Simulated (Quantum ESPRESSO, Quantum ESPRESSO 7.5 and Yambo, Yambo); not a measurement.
## Te2Mo (2H monolayer): Bethe-Salpeter spectra with Yambo

Aim: follow the lowest exciton of Te2Mo (2H monolayer) as the mesh is refined.

Calculated with Quantum ESPRESSO 7.5 and Yambo 5.3.0; PBE and many-body steps on it, plane waves.

This is a report of a sequence of runs, with most program output left out.

## Step 1: The starting structure

The cell holds 3 atoms: 1 Mo and 2 Te. Cell: a = 3.560 Å, b = 3.560 Å, c = 17.000 Å, α = 90.0°, β = 90.0°, γ = 120.0°. Vacuum lies along c.

Structure file:

```cif
data_structure
_symmetry_space_group_name_H-M 'P 1'
_symmetry_Int_Tables_number 1
_cell_length_a 3.5600
_cell_length_b 3.5600
_cell_length_c 17.0000
_cell_angle_alpha 90.000
_cell_angle_beta 90.000
_cell_angle_gamma 120.000
_cell_volume 186.58
loop_
_atom_site_label
_atom_site_type_symbol
_atom_site_fract_x
_atom_site_fract_y
_atom_site_fract_z
_atom_site_occupancy
Mo1 Mo 0.33333 0.66667 0.50000 1
Te2 Te 0.66667 0.33333 0.60652 1
Te3 Te 0.66667 0.33333 0.39348 1
```

The structure was relaxed with PBE. The runs that relaxed it are not among those shown. Spin-orbit coupling is left out unless a step names it.

## Step 2: Empty states on the mesh, 6×6×1 mesh, 118 bands

This step: Quantum ESPRESSO 7.5; DFT, PBE, plane waves, norm-conserving pseudopotentials.

The sums over transitions need many empty states on a uniform mesh; this step solves for them.

File pw.in:

```
&control
  calculation = 'nscf'
  prefix = 'x'
  outdir = 'o'
  pseudo_dir = 'pseudo'
/
&system
  ibrav = 0
  nat = 3
  ntyp = 2
  ecutwfc = 88.0
  nbnd = 118
  force_symmorphic = .true.
/
&electrons
  conv_thr = 1e-9
  electron_maxstep = 80
  diago_full_acc = .true.
  diago_thr_init = 5e-6
/
ATOMIC_SPECIES
  Mo 95.95 Mo.upf
  Te 127.6 Te.upf
CELL_PARAMETERS angstrom
  3.5599692558 0.0000000001 0.0000000000
  -1.7799846279 3.0830238122 0.0000000000
  0.0000000000 0.0000000000 17.0000000000
ATOMIC_POSITIONS crystal
  Mo 0.3333333333 0.6666666667 0.5000000000
  Te 0.6666666667 0.3333333333 0.6065206776
  Te 0.6666666667 0.3333333333 0.3934793224
K_POINTS automatic
  6 6 1 0 0 0
```

Command:

```
> OMP_NUM_THREADS=1 mpirun -n 4 pw.x -nk 4 -in pw.in > pw.out
```

The job ended after 48 s (4 MPI ranks of Arm Neoverse V2, shared host; peak memory 1.1 GiB; 3.2 min of CPU time).

Numbers from this step:

```
gap                                                           : 1.071 eV
k of the valence top                                          : 0.3333, 0.3333, 0
k of the conduction bottom                                    : 0.3333, 0.3333, 0
least direct gap                                              : 1.071 eV
k points computed                                             : 7
lowest point of the top converged band, above the valence top : 32.00 eV
```

On this mesh the gap is 1.071 eV.

The density comes from a self-consistent run that is not shown.

## Step 3: Conversion and set-up

This step: Yambo 5.3.0; conversion and set-up on PBE, plane waves, norm-conserving pseudopotentials.

The states are converted to the many-body program's format and the q mesh is built.

Command:

```
> (cd o/x.save; p2y > p2y.log; mv SAVE ../..); yambo > setup.log
```

## Step 4: Screening and self-energy, 6×6×1 mesh, 118 bands, screening to 108.8 eV

G0W0 replaces the xc potential by the self-energy, built once from these orbitals. Only a window of levels is corrected, while the sums run over the empty bands that the input names.

This step: G0W0 on PBE, plane waves, norm-conserving pseudopotentials.

File gw1.in:

```
HF_and_locXC
gw0
dyson
ppa
em1d
rim_cut
rim_w
RandQpts= 3000000
RandGvec= 100 RL
CUTGeo= "slab z"
RandGvecW= 9 RL
EXXRLvcs= 88 Ry
VXCRLvcs= 352 Ry
Chimod= "HARTREE"
% BndsRnXp
 1 | 118 |
%
NGsBlkXp= 8 Ry
% LongDrXp
 1 | 1 | 0 |
%
% GbndRnge
 1 | 118 |
%
DysSolver= "n"
ExtendOut
PPAPntXp= 27.21138 eV
% QPkrange
 7 | 7 | 30 | 33 |
 1 | 1 | 30 | 33 |
%
```

Command:

```
> OMP_NUM_THREADS=2 mpirun -n 2 yambo -F gw1.in -J gw1 -C gw1 > gw1.log
```

Numbers from this step:

| Quantity | Value |
| --- | --- |
| G0W0 gap on the points computed | 1.747 eV |
| starting gap on the mesh | 1.071 eV |
| k of the valence top | 0.3333, 0.3333, 0 |
| k of the conduction bottom | 0.3333, 0.3333, 0 |
| least direct G0W0 gap on the computed points | 1.747 eV |

The gap on the mesh goes from 1.07 eV to 1.75 eV, a correction of +0.68 eV.

The gap opens by 0.676 eV; the next steps shift the empty bands rigidly by 0.676 eV.

## Step 5: Empty states on the mesh, 6×6×1 mesh, 53 bands

This step: Quantum ESPRESSO 7.5; DFT, PBE, plane waves, norm-conserving pseudopotentials.

Changes to pw.in since step 2:

```diff
@@ -11,3 +11,3 @@
   ecutwfc = 88.0
-  nbnd = 118
+  nbnd = 53
   force_symmorphic = .true.
```

Command:

```
> OMP_NUM_THREADS=1 mpirun -n 4 pw.x -nk 4 -in pw.in > pw.out
```

Elapsed: 12 s, on 4 MPI ranks; peak memory 0.77 GiB; 47 s of CPU time.

This step gave:

| Property | Result |
| --- | --- |
| gap | 1.071 eV |
| k of the valence top | 0.3333, 0.3333, 0 |
| k of the conduction bottom | 0.3333, 0.3333, 0 |
| least direct gap | 1.071 eV |
| k points computed | 7 |
| lowest point of the top converged band, above the valence top | 12.42 eV |

On this mesh the gap is 1.071 eV.

## Step 6: Conversion and set-up

This step: Yambo 5.3.0; conversion and set-up on PBE, plane waves, norm-conserving pseudopotentials.

Command:

```
> (cd o/x.save; p2y > p2y.log; mv SAVE ../..); yambo > setup.log
```

## Step 7: Excitons

Optical absorption needs the electron-hole interaction, solved here in a basis of vertical transitions on the mesh.

This step: Bethe-Salpeter equation on PBE with a scissors shift, plane waves, norm-conserving pseudopotentials.

File bse2.in:

```
optics
bss
bse
em1s
dipoles
rim_cut
rim_w
RandQpts= 3000000
RandGvec= 100 RL
CUTGeo= "slab z"
RandGvecW= 9 RL
Chimod= "HARTREE"
BSKmod= "SEX"
BSEmod= "resonant"
BSSmod= "d"
BSENGexx= 20 Ry
BSENGBlk= 4 Ry
% BSEQptR
 1 | 1 |
%
% BSEBands
 29 | 35 |
%
% BEnRange
 0 | 4 | eV
%
% BDmRange
 0.05 | 0.05 | eV
%
BEnSteps= 81
% BLongDir
 1 | 0 | 0 |
%
% BndsRnXs
 23 | 53 |
%
NGsBlkXs= 4 Ry
% LongDrXs
 1 | 1 | 0 |
%
% KfnQP_E
 0.676 | 1.0 | 1.0 |
%
WRbsWF
FFTGvecs= 40 Ry
```

Command:

```
> OMP_NUM_THREADS=2 mpirun -n 2 yambo -F bse2.in -J bse2 -C bse2 > bse2.log
```

This step gave:

| Quantity | Value |
| --- | --- |
| transitions in the window | 432 |
| direct gap of the transition levels | 1.747 eV |
| lowest state | 1.198 eV |
| first strong exciton (over a fiftieth of the strongest listed) | 1.198 eV |
| binding of the lowest state below the direct gap | 0.5485 eV |

The lowest state lies at 1.198 eV, 0.548 eV under the direct gap.

Lines within 3 meV are set at the lowest of them, and the highest group, which the list may cut short, is left out. Exciton lines, with heights relative to the strongest:

```csv
position (eV),lines merged,"strength, relative"
1.198,2,100
1.784,1,0.1
1.788,2,88
1.812,2,26
1.825,3,3.4
1.838,1,0.0
1.846,2,5.2
1.861,2,19
1.868,1,0.1
1.891,1,0.2
1.962,2,0.0
1.969,2,2.1
```

Sheet polarisability (bohr); field along x; broadening 0.05 eV; transition window only. Limits: finite bands, cutoff and mesh; no spin-orbit coupling; exciton not shown settled in the k mesh. The Im polarisability of the sheet by photon energy; read off at these points:

```csv
photon energy (eV),BSE,no electron-hole interaction
0.00,0.196,0.116
0.10,0.219,0.126
0.20,0.248,0.137
0.30,0.283,0.150
0.45,0.357,0.173
0.55,0.429,0.192
0.65,0.533,0.215
0.75,0.698,0.243
0.85,0.992,0.279
0.95,1.64,0.326
1.10,6.90,0.428
1.20,31.8,0.536
1.30,7.03,0.709
1.40,3.08,1.02
1.50,2.79,1.72
1.60,4.10,3.96
1.75,24.6,34.1
1.80,41.0,16.5
1.85,29.0,7.24
1.95,25.4,3.06
2.05,17.0,2.59
2.15,19.6,3.43
2.25,26.5,7.09
2.40,12.1,53.9
2.50,33.4,23.3
2.55,37.9,30.8
2.60,30.7,17.9
2.70,25.9,15.6
2.80,50.8,23.9
2.85,61.2,13.5
2.90,30.8,8.33
3.05,31.7,21.3
3.15,10.9,29.1
3.25,18.3,15.1
3.35,24.0,27.0
3.45,11.0,55.9
3.55,20.4,19.5
3.70,8.91,19.9
3.80,15.7,13.6
3.85,32.1,17.7
3.90,30.9,18.7
4.00,11.3,12.7
```

## Step 8: Triplet (no exchange term)

bse3.in, as its differences from bse2.in of step 7:

```diff
@@ -15,3 +15,3 @@
 BSSmod= "d"
-BSENGexx= 20 Ry
+BSENGexx= 1 RL
 BSENGBlk= 4 Ry
```

Command:

```
> OMP_NUM_THREADS=2 mpirun -n 2 yambo -F bse3.in -J bse3,bse2_W -C bse3 > bse3.log
```

The lowest triplet lies at 1.158 eV; without spin-orbit coupling triplets are dark, so no spectrum is read.

## Step 9: Empty states on the mesh, 9×9×1 mesh, 53 bands

This step: Quantum ESPRESSO 7.5; DFT, PBE, plane waves, norm-conserving pseudopotentials.

Changes to pw.in since step 5:

```diff
@@ -32,2 +32,2 @@
 K_POINTS automatic
-  6 6 1 0 0 0
+  9 9 1 0 0 0
```

Command:

```
> OMP_NUM_THREADS=1 mpirun -n 4 pw.x -nk 4 -in pw.in > pw.out
```

It took 17 s on 4 MPI ranks; peak memory 0.77 GiB; 66 s of CPU time.

This step gave:

```
gap                                                           : 1.071 eV
k of the valence top                                          : 0.3333, 0.3333, 0
k of the conduction bottom                                    : 0.3333, 0.3333, 0
least direct gap                                              : 1.071 eV
k points computed                                             : 12
lowest point of the top converged band, above the valence top : 12.42 eV
```

On this mesh the gap is 1.071 eV.

## Step 10: Conversion and set-up

This step: Yambo 5.3.0; conversion and set-up on PBE, plane waves, norm-conserving pseudopotentials.

Command:

```
> (cd o/x.save; p2y > p2y.log; mv SAVE ../..); yambo > setup.log
```

## Step 11: k mesh (9×9×1)

This step: Bethe-Salpeter equation on PBE with a scissors shift, plane waves, norm-conserving pseudopotentials.

bse4.in, as its differences from bse3.in of step 8:

```diff
@@ -15,3 +15,3 @@
 BSSmod= "d"
-BSENGexx= 1 RL
+BSENGexx= 20 Ry
 BSENGBlk= 4 Ry
```

Command:

```
> OMP_NUM_THREADS=2 mpirun -n 2 yambo -F bse4.in -J bse4 -C bse4 > bse4.log
```

Numbers from this step:

- transitions in the window: 972
- direct gap of the transition levels: 1.747 eV
- lowest state: 1.235 eV
- first strong exciton (over a fiftieth of the strongest listed): 1.235 eV
- binding of the lowest state below the direct gap: 0.5123 eV

The lowest state lies at 1.235 eV, 0.512 eV under the direct gap.

## Step 12: Triplet (no exchange term)

bse5.in, as its differences from bse4.in of step 11:

```diff
@@ -15,3 +15,3 @@
 BSSmod= "d"
-BSENGexx= 20 Ry
+BSENGexx= 1 RL
 BSENGBlk= 4 Ry
```

Command:

```
> OMP_NUM_THREADS=2 mpirun -n 2 yambo -F bse5.in -J bse5,bse4_W -C bse5 > bse5.log
```

The lowest triplet lies at 1.208 eV; without spin-orbit coupling triplets are dark, so no spectrum is read.

## Step 13: Empty states on the mesh, 12×12×1 mesh, 53 bands

This step: Quantum ESPRESSO 7.5; DFT, PBE, plane waves, norm-conserving pseudopotentials.

Changes to pw.in since step 9:

```diff
@@ -32,2 +32,2 @@
 K_POINTS automatic
-  9 9 1 0 0 0
+  12 12 1 0 0 0
```

Command:

```
> OMP_NUM_THREADS=1 mpirun -n 4 pw.x -nk 4 -in pw.in > pw.out
```

Wall time 26 s (4 MPI ranks); peak memory 0.77 GiB.

This step gave:

```
gap                                                           : 1.071 eV
k of the valence top                                          : 0.3333, 0.3333, 0
k of the conduction bottom                                    : 0.3333, 0.3333, 0
least direct gap                                              : 1.071 eV
k points computed                                             : 19
lowest point of the top converged band, above the valence top : 12.42 eV
```

On this mesh the gap is 1.071 eV.

## Step 14: Conversion and set-up

This step: Yambo 5.3.0; conversion and set-up on PBE, plane waves, norm-conserving pseudopotentials.

Command:

```
> (cd o/x.save; p2y > p2y.log; mv SAVE ../..); yambo > setup.log
```

## Step 15: k mesh (12×12×1)

This step: Bethe-Salpeter equation on PBE with a scissors shift, plane waves, norm-conserving pseudopotentials.

bse6.in, as its differences from bse5.in of step 12:

```diff
@@ -15,3 +15,3 @@
 BSSmod= "d"
-BSENGexx= 1 RL
+BSENGexx= 20 Ry
 BSENGBlk= 4 Ry
```

Command:

```
> OMP_NUM_THREADS=2 mpirun -n 2 yambo -F bse6.in -J bse6 -C bse6 > bse6.log
```

Numbers from this step:

```yaml
transitions_in_the_window: 1728
direct_gap_of_the_transition_levels: 1.747 eV
lowest_state: 1.285 eV
first_strong_exciton_over_a_fiftieth_of_the_strongest_listed: 1.285 eV
binding_of_the_lowest_state_below_the_direct_gap: 0.4615 eV
```

The lowest state lies at 1.285 eV, 0.462 eV under the direct gap.

## Step 16: Triplet (no exchange term)

bse7.in, as its differences from bse6.in of step 15:

```diff
@@ -15,3 +15,3 @@
 BSSmod= "d"
-BSENGexx= 20 Ry
+BSENGexx= 1 RL
 BSENGBlk= 4 Ry
```

Command:

```
> OMP_NUM_THREADS=2 mpirun -n 2 yambo -F bse7.in -J bse7,bse6_W -C bse7 > bse7.log
```

The lowest triplet lies at 1.260 eV; without spin-orbit coupling triplets are dark, so no spectrum is read.

## Step 17: Empty states on the mesh, 15×15×1 mesh, 53 bands

This step: Quantum ESPRESSO 7.5; DFT, PBE, plane waves, norm-conserving pseudopotentials.

Changes to pw.in since step 13:

```diff
@@ -32,2 +32,2 @@
 K_POINTS automatic
-  12 12 1 0 0 0
+  15 15 1 0 0 0
```

Command:

```
> OMP_NUM_THREADS=1 mpirun -n 4 pw.x -nk 4 -in pw.in > pw.out
```

It took 37 s on 4 MPI ranks; peak memory 0.77 GiB.

Numbers from this step:

```yaml
gap: 1.071 eV
k_of_the_valence_top: 0.3333, 0.3333, 0
k_of_the_conduction_bottom: 0.3333, 0.3333, 0
least_direct_gap: 1.071 eV
k_points_computed: 27
lowest_point_of_the_top_converged_band_above_the_valence_top: 12.42 eV
```

On this mesh the gap is 1.071 eV.

## Step 18: Conversion and set-up

This step: Yambo 5.3.0; conversion and set-up on PBE, plane waves, norm-conserving pseudopotentials.

Command:

```
> (cd o/x.save; p2y > p2y.log; mv SAVE ../..); yambo > setup.log
```

## Step 19: k mesh (15×15×1)

This step: Bethe-Salpeter equation on PBE with a scissors shift, plane waves, norm-conserving pseudopotentials.

bse8.in, as its differences from bse7.in of step 16:

```diff
@@ -15,3 +15,3 @@
 BSSmod= "d"
-BSENGexx= 1 RL
+BSENGexx= 20 Ry
 BSENGBlk= 4 Ry
```

Command:

```
> OMP_NUM_THREADS=2 mpirun -n 2 yambo -F bse8.in -J bse8 -C bse8 > bse8.log
```

This step gave:

```yaml
transitions_in_the_window: 2700
direct_gap_of_the_transition_levels: 1.747 eV
lowest_state: 1.322 eV
first_strong_exciton_over_a_fiftieth_of_the_strongest_listed: 1.322 eV
binding_of_the_lowest_state_below_the_direct_gap: 0.4245 eV
```

The lowest state lies at 1.322 eV, 0.424 eV under the direct gap.

## Step 20: Triplet (no exchange term)

bse9.in, as its differences from bse8.in of step 19:

```diff
@@ -15,3 +15,3 @@
 BSSmod= "d"
-BSENGexx= 20 Ry
+BSENGexx= 1 RL
 BSENGBlk= 4 Ry
```

Command:

```
> OMP_NUM_THREADS=2 mpirun -n 2 yambo -F bse9.in -J bse9,bse8_W -C bse9 > bse9.log
```

The lowest triplet lies at 1.293 eV; without spin-orbit coupling triplets are dark, so no spectrum is read.

## Step 21: Empty states on the mesh, 18×18×1 mesh, 53 bands

This step: Quantum ESPRESSO 7.5; DFT, PBE, plane waves, norm-conserving pseudopotentials.

Changes to pw.in since step 17:

```diff
@@ -32,2 +32,2 @@
 K_POINTS automatic
-  15 15 1 0 0 0
+  18 18 1 0 0 0
```

Command:

```
> OMP_NUM_THREADS=1 mpirun -n 4 pw.x -nk 4 -in pw.in > pw.out
```

The job ended after 52 s (4 MPI ranks; peak memory 0.77 GiB).

This step gave:

```
gap                                                           : 1.071 eV
k of the valence top                                          : 0.3333, 0.3333, 0
k of the conduction bottom                                    : 0.3333, 0.3333, 0
least direct gap                                              : 1.071 eV
k points computed                                             : 37
lowest point of the top converged band, above the valence top : 12.39 eV
```

On this mesh the gap is 1.071 eV.

## Step 22: Conversion and set-up

This step: Yambo 5.3.0; conversion and set-up on PBE, plane waves, norm-conserving pseudopotentials.

Command:

```
> (cd o/x.save; p2y > p2y.log; mv SAVE ../..); yambo > setup.log
```

## Step 23: k mesh (18×18×1)

This step: Bethe-Salpeter equation on PBE with a scissors shift, plane waves, norm-conserving pseudopotentials.

bse10.in, as its differences from bse9.in of step 20:

```diff
@@ -15,3 +15,3 @@
 BSSmod= "d"
-BSENGexx= 1 RL
+BSENGexx= 20 Ry
 BSENGBlk= 4 Ry
@@ -21,3 +21,3 @@
 % BSEBands
- 29 | 35 |
+ 29 | 34 |
 %
```

Command:

```
> OMP_NUM_THREADS=2 mpirun -n 2 yambo -F bse10.in -J bse10 -C bse10 > bse10.log
```

This step gave:

| Item | Value |
| --- | --- |
| transitions in the window | 2916 |
| direct gap of the transition levels | 1.747 eV |
| lowest state | 1.345 eV |
| first strong exciton (over a fiftieth of the strongest listed) | 1.345 eV |
| binding of the lowest state below the direct gap | 0.4017 eV |

The lowest state lies at 1.345 eV, 0.402 eV under the direct gap.

The window of bands is narrower than in the first exciton run, so this row is not like for like with it.

The program warns that the window of bands cuts a degenerate level, which breaks the symmetry of states and spectrum.

## Step 24: Triplet (no exchange term)

bse11.in, as its differences from bse10.in of step 23:

```diff
@@ -15,3 +15,3 @@
 BSSmod= "d"
-BSENGexx= 20 Ry
+BSENGexx= 1 RL
 BSENGBlk= 4 Ry
```

Command:

```
> OMP_NUM_THREADS=2 mpirun -n 2 yambo -F bse11.in -J bse11,bse10_W -C bse11 > bse11.log
```

The lowest triplet lies at 1.311 eV; without spin-orbit coupling triplets are dark, so no spectrum is read.

The program warns that the window of bands cuts a degenerate level, which breaks the symmetry of states and spectrum.

## Step 25: Empty states on the mesh, 24×24×1 mesh, 53 bands

This step: Quantum ESPRESSO 7.5; DFT, PBE, plane waves, norm-conserving pseudopotentials.

Changes to pw.in since step 21:

```diff
@@ -32,2 +32,2 @@
 K_POINTS automatic
-  18 18 1 0 0 0
+  24 24 1 0 0 0
```

Command:

```
> OMP_NUM_THREADS=1 mpirun -n 4 pw.x -nk 4 -in pw.in > pw.out
```

The job ended after 85 s (4 MPI ranks; peak memory 0.77 GiB).

This step gave:

- gap: 1.071 eV
- k of the valence top: 0.3333, 0.3333, 0
- k of the conduction bottom: 0.3333, 0.3333, 0
- least direct gap: 1.071 eV
- k points computed: 61
- lowest point of the top converged band, above the valence top: 12.35 eV

On this mesh the gap is 1.071 eV.

## Step 26: Conversion and set-up

This step: Yambo 5.3.0; conversion and set-up on PBE, plane waves, norm-conserving pseudopotentials.

Command:

```
> (cd o/x.save; p2y > p2y.log; mv SAVE ../..); yambo > setup.log
```

## Step 27: k mesh (24×24×1)

This step: Bethe-Salpeter equation on PBE with a scissors shift, plane waves, norm-conserving pseudopotentials.

bse12.in, as its differences from bse11.in of step 24:

```diff
@@ -15,3 +15,3 @@
 BSSmod= "d"
-BSENGexx= 1 RL
+BSENGexx= 20 Ry
 BSENGBlk= 4 Ry
@@ -21,3 +21,3 @@
 % BSEBands
- 29 | 34 |
+ 29 | 33 |
 %
```

Command:

```
> OMP_NUM_THREADS=2 mpirun -n 2 yambo -F bse12.in -J bse12 -C bse12 > bse12.log
```

This step gave:

- transitions in the window: 3456
- direct gap of the transition levels: 1.747 eV
- lowest state: 1.364 eV
- first strong exciton (over a fiftieth of the strongest listed): 1.364 eV
- binding of the lowest state below the direct gap: 0.3828 eV

The lowest state lies at 1.364 eV, 0.383 eV under the direct gap.

(Part 1 of 2 ends here.)

[Paths, hosts, dates, memory and timing lines, banners, echoed tables and standing remarks are left out of the program output.]

[Logs are printed without paths, hosts, clocks, repeated set-up lines and the standing remarks that a program may print on its own settings, such as how far it seeks lower states.]

[Runs of the session that timed out or met a known fault of the program may be left out.]

[Hosts, paths, dates, database ids (printed as entryN), source tags and the programs' standing remarks are cut or masked in the printed files.]
